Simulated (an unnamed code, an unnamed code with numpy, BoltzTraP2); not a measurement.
# Band extrema and thermoelectric coefficients of Ca2TeS (invented, CuAu-ordered zincblende type), part 2 of 3

How do electrons and holes move in Ca2TeS (invented, CuAu-ordered zincblende type)? Find the band edges, their curvature and the transport coefficients against doping.

unnamed code; DFT PBE, scalar-relativistic, plane waves, PAW.

So far, gap on the ground-state mesh (eV): step 2 (a first look on a coarse mesh) 3.03; step 3 (rough relaxation) 2.12; step 4 (relaxation) 2.20; step 5 (tight relaxation) 2.20; step 7 (effective masses) 2.20.

### 8. Boltzmann transport at constant relaxation time

The bands are interpolated by star functions and summed on a fine mesh. With rigid bands and one relaxation time τ, the Seebeck coefficient is free of τ and the conductivities scale with it.

This step: DFT PBE, scalar-relativistic, plane waves, PAW (unnamed code with numpy post-processing).

This step gave:

| Property | Result |
| --- | --- |
| hole density-of-states mass at 300 K | 6.47 m_e, all valleys |
| electron density-of-states mass at 300 K | 0.495 m_e, all valleys; rough where light |
| gap used | 2.201 eV |

Rigid bands, constant relaxation time; rows that the mesh does not resolve are left out; y agrees with x. Transport, by row, the first 40 of 48 rows:

```
T (K)  doping (cm^-3, + holes)  mu - E_VBM (eV)  S x (uV/K)  S z (uV/K)  sigma/tau x (1/(Ω m s))  sigma/tau z (1/(Ω m s))  kappa_e/tau x (W/(m K s))  kappa_e/tau z (W/(m K s))  S² sigma/tau x (W/(m K² s))  S² sigma/tau z (W/(m K² s))  R_H, B along z (cm³/C)  Lorenz number (1e-8 V²/K²)  conductivity mass (m_e)  minority/majority carriers  mean S with tau ~ 1/DOS (uV/K)
  300                 -1.00e21            2.629       -39.7       -40.3                  2.04e19                  5.11e19                    1.50e14                    3.81e14                      3.21e10                      8.30e10                -0.00548                        2.47                     0.92                    2.80e-45                             5.5
  300                 -3.00e20            2.474       -39.1       -44.6                  8.80e18                  2.11e19                    6.55e13                    1.56e14                      1.35e10                      4.19e10                 -0.0207                        2.47                    0.656                    3.70e-42                             0.2
  300                 -1.00e20            2.344       -68.6       -74.3                  3.63e18                  7.84e18                    2.43e13                    5.35e13                      1.71e10                      4.33e10                 -0.0627                        2.25                     0.56                    1.70e-39                           -38.2
  300                 -3.00e19            2.261        -132      -136.5                  1.21e18                  2.49e18                    7.35e12                    1.56e13                      2.11e10                      4.64e10                  -0.209                        2.06                    0.516                    1.40e-37                           -91.7
  300                 -1.00e19            2.214      -210.5      -214.6                  4.21e17                  8.50e17                    2.39e12                    5.00e12                      1.86e10                      3.91e10                  -0.627                        1.92                      0.5                    2.60e-36                          -164.2
  300                 -3.00e18            2.176      -307.9        -312                  1.28e17                  2.57e17                    7.04e11                    1.46e12                      1.21e10                      2.50e10                   -2.09                        1.87                    0.494                    3.80e-35                          -258.4
  300                 -1.00e18            2.146      -400.6      -404.8                  4.29e16                  8.59e16                    2.33e11                    4.84e11                       6.88e9                      1.41e10                   -6.27                        1.85                    0.492                    3.60e-34                          -350.1
  300                 -1.00e17            2.086      -598.2      -602.4                  4.30e15                  8.60e15                    2.33e10                    4.83e10                       1.54e9                       3.12e9                   -62.7                        1.84                    0.492                    3.80e-32                          -547.1
  300                  1.00e17           0.2152       935.1       862.6                  2.11e15                  9.84e13                    1.05e10                     2.90e8                       1.85e9                     73300000                    18.6                        1.63                     1.96                    3.80e-32                           892.6
  300                  1.00e18           0.1557       736.7       664.2                  2.11e16                  9.84e14                    1.05e11                     2.90e9                      1.15e10                       4.34e8                    1.86                        1.63                     1.96                    3.80e-34                           694.2
  300                  3.00e18           0.1272       642.1       569.6                  6.34e16                  2.95e15                    3.14e11                     8.69e9                      2.61e10                       9.57e8                   0.619                        1.63                     1.96                    4.20e-35                           599.7
  300                  1.00e19            0.096       538.4       465.9                  2.11e17                  9.79e15                    1.05e12                    2.90e10                      6.12e10                       2.13e9                   0.186                        1.64                     1.96                    3.80e-36                           496.2
  300                  3.00e19           0.0671         444       371.5                  6.34e17                  2.90e16                    3.14e12                    8.67e10                      1.25e11                       4.01e9                  0.0616                        1.64                     1.96                    4.10e-37                           402.4
  300                  1.00e20           0.0346       341.2       268.6                  2.11e18                  9.31e16                    1.05e13                    2.88e11                      2.46e11                       6.72e9                  0.0183                        1.64                     1.96                    3.50e-38                           301.4
  300                  3.00e20           0.0021         249       176.5                  6.33e18                  2.51e17                    3.18e13                    8.50e11                      3.92e11                       7.82e9                 0.00587                        1.66                     1.97                    3.30e-39                             214
  300                  1.00e21          -0.0428       152.6        84.2                  2.09e19                  5.99e17                    1.09e14                    2.66e12                      4.87e11                       4.25e9                 0.00153                        1.73                     1.99                    1.80e-40                           129.8
  600                 -1.00e21            2.612         -73       -76.1                  1.98e19                  4.99e19                    2.88e14                    7.29e14                      1.05e11                      2.89e11                -0.00511                        2.43                    0.945                    1.30e-22                            14.5
  600                 -3.00e20            2.449       -88.6       -96.3                  8.26e18                  1.98e19                    1.25e14                    3.00e14                      6.49e10                      1.83e11                 -0.0209                        2.53                    0.699                    1.00e-20                           -12.9
  600                 -1.00e20            2.322      -132.4      -141.9                  3.35e18                  7.45e18                    4.40e13                    1.02e14                      5.87e10                      1.50e11                 -0.0636                        2.24                    0.597                    3.60e-19                             -76
  600                 -3.00e19            2.224      -213.6      -222.7                  1.10e18                  2.35e18                    1.30e13                    2.98e13                      5.01e10                      1.17e11                  -0.212                        2.05                    0.558                    8.00e-18                          -157.9
  600                 -1.00e19            2.156      -301.1      -309.9                  3.76e17                  7.96e17                    4.30e12                    9.78e12                      3.41e10                      7.64e10                  -0.636                        1.98                    0.546                    9.00e-17                          -244.3
  600                 -3.00e18            2.089      -402.2      -410.9                  1.14e17                  2.40e17                    1.28e12                    2.91e12                      1.85e10                      4.05e10                   -2.12                        1.95                    0.542                    1.10e-15                          -344.9
  600                 -1.00e18            2.031      -496.1      -504.7                  3.81e16                  8.02e16                    4.28e11                    9.70e11                       9.39e9                      2.04e10                   -6.36                        1.94                     0.54                    1.00e-14                          -438.6
  600                 -1.00e17            1.912      -694.2      -702.8                  3.82e15                  8.02e15                    4.27e10                    9.69e10                       1.84e9                       3.96e9                   -63.6                        1.94                     0.54                    1.00e-12                          -636.6
  600                  1.00e17           0.4835       996.5       946.4                  1.98e15                  5.40e13                    1.43e10                     4.97e8                       1.96e9                     48300000                    13.4                        1.21                     2.11                    1.00e-12                           986.1
  600                  1.00e18           0.3645       798.1         748                  1.98e16                  5.40e14                    1.43e11                     4.97e9                      1.26e10                       3.02e8                    1.34                        1.21                     2.11                    1.00e-14                           787.7
  600                  3.00e18           0.3076       703.4       653.3                  5.93e16                  1.62e15                    4.28e11                    1.49e10                      2.93e10                       6.90e8                   0.448                        1.21                     2.11                    1.10e-15                             693
  600                  1.00e19           0.2453       599.7       549.6                  1.98e17                  5.38e15                    1.43e12                    4.97e10                      7.11e10                       1.63e9                   0.134                        1.21                     2.11                    1.00e-16                           589.4
  600                  3.00e19           0.1881         505       455.2                  5.92e17                  1.61e16                    4.28e12                    1.49e11                      1.51e11                       3.33e9                  0.0446                        1.21                     2.11                    1.10e-17                           494.9
  600                  1.00e20           0.1248       401.3       352.3                  1.97e18                  5.26e16                    1.43e13                    4.99e11                      3.18e11                       6.53e9                  0.0133                        1.21                     2.12                    9.80e-19                             392
  600                  3.00e20           0.0647       306.7       260.1                  5.89e18                  1.50e17                    4.30e13                    1.51e12                      5.54e11                      1.02e10                  0.0043                        1.22                     2.13                    1.00e-19                           299.4
  600                  1.00e21           -0.009       202.8       166.4                  1.93e19                  4.29e17                    1.44e14                    5.21e12                      7.94e11                      1.19e10                 0.00117                        1.25                     2.17                    7.40e-21                           202.2
  900                 -1.00e21            2.586      -101.6      -105.8                  1.89e19                  4.78e19                    3.91e14                    9.74e14                      1.95e11                      5.36e11                -0.00471                        2.28                    0.987                    6.50e-15                             1.6
  900                 -3.00e20            2.411      -137.7      -146.6                  7.53e18                  1.81e19                    1.66e14                    3.99e14                      1.43e11                      3.89e11                 -0.0208                        2.45                    0.765                    2.10e-13                           -40.9
  900                 -1.00e20            2.279      -194.1      -205.3                  2.95e18                  6.76e18                    6.08e13                    1.44e14                      1.11e11                      2.85e11                 -0.0647                        2.33                    0.668                    3.40e-12                            -113
  900                 -3.00e19            2.162      -281.2      -292.8                  9.52e17                  2.13e18                    1.86e13                    4.38e13                      7.53e10                      1.82e11                  -0.217                        2.23                    0.629                    5.10e-11                          -205.2
  900                 -1.00e19             2.07      -370.7      -382.4                  3.25e17                  7.20e17                    6.20e12                    1.46e13                      4.46e10                      1.05e11                  -0.651                        2.19                    0.617                    5.00e-10                          -295.9
  900                 -3.00e18            1.974      -472.6      -484.3                  9.83e16                  2.17e17                    1.86e12                    4.39e12                      2.20e10                      5.09e10                   -2.17                        2.18                    0.613                     5.80e-9                          -398.1
  900                 -1.00e18            1.888      -566.8      -578.5                  3.28e16                  7.24e16                    6.20e11                    1.46e12                      1.05e10                      2.42e10                   -6.52                        2.17                    0.612                     5.30e-8                          -492.4
  900                 -1.00e17            1.709        -765      -776.6                  3.29e15                  7.25e15                    6.21e10                    1.46e11                       1.92e9                       4.37e9                   -65.2                        2.17                    0.612                     5.30e-6                          -690.6
```

Mean of the diagonal. Table of Seebeck coefficient by p-type doping:

```
p-type doping (cm^-3)  300 K (μV/K)  600 K (μV/K)  900 K (μV/K)
               1.0e17           911           980          1023
               1.0e18           713           781           826
               3.0e18           618           687           731
               1.0e19           514           583           627
               3.0e19           420           488           533
               1.0e20           317           385           429
               3.0e20           225           291           336
               1.0e21           130           191           235
```

The density of states has structure finer than the step of the table below, so its rows give means over 0.2 eV, whole bins alone (the curve runs from -1.5 to 3.7 eV). Peaks (eV: height): -1.20: 17.8, -0.60: 18.8, -0.12: 6.76.

Density of states against energy, zero at the valence-band maximum; means over each step:

```
energy (eV)  density of states (states/eV/cell)
       -1.4                                5.88
       -1.2                                7.10
       -1.0                                2.17
       -0.8                                6.26
       -0.6                                12.3
       -0.4                                3.95
       -0.2                                4.69
        0.0                                1.85
        0.2                                   0
        0.4                                   0
        0.6                                   0
        0.8                                   0
        1.0                                   0
        1.2                                   0
        1.4                                   0
        1.6                                   0
        1.8                                   0
        2.0                                   0
        2.2                              0.0385
        2.4                               0.214
        2.6                               0.933
        2.8                                1.99
        3.0                                1.92
        3.2                                2.13
        3.4                                2.39
        3.6                                2.32
```

Settings: bands on 12×12×10 points, 1096 star functions (5 a point), sums on 72×72×55; no shift of the gap.

The thermal density-of-states mass of electrons, 0.49 mₑ, agrees with 0.48 mₑ from the curvature and the valley count.

Measured cost of this study's runs, whether or not they are used above (unnamed code, PBE, Ca2TeS, 4 atoms, cutoff 420 eV), all on 2 threads of Arm Neoverse V1, shared host:

| run | k-mesh | dense mesh | runs | wall time |
| --- | --- | --- | --- | --- |
| SCF | 4×4×4 | – | 1 | 3.8 s |
| cell relaxation | 4×4×4 | – | 1 | 20 s |
| cell relaxation | 6×6×4 | – | 2 | 18 to 38 s each |
| SCF, dense-mesh levels and bands, from a saved state | 6×6×4 | 12×12×10 | 1 | 41 s |
| SCF and states at listed k-points, from a saved state | 6×6×4 | – | 1 | 43 s |

(Part 2 of 3 ends here.)

[Launcher and loader lines and one remark on files are left out of these logs.]

[Logs are printed without paths, hosts, clocks, repeated set-up lines and the standing remarks that a program may print on its own settings, such as how far it seeks lower states.]

[Hosts, paths, dates, database ids (printed as entryN), source tags and the programs' standing remarks are cut or masked in the printed files.]
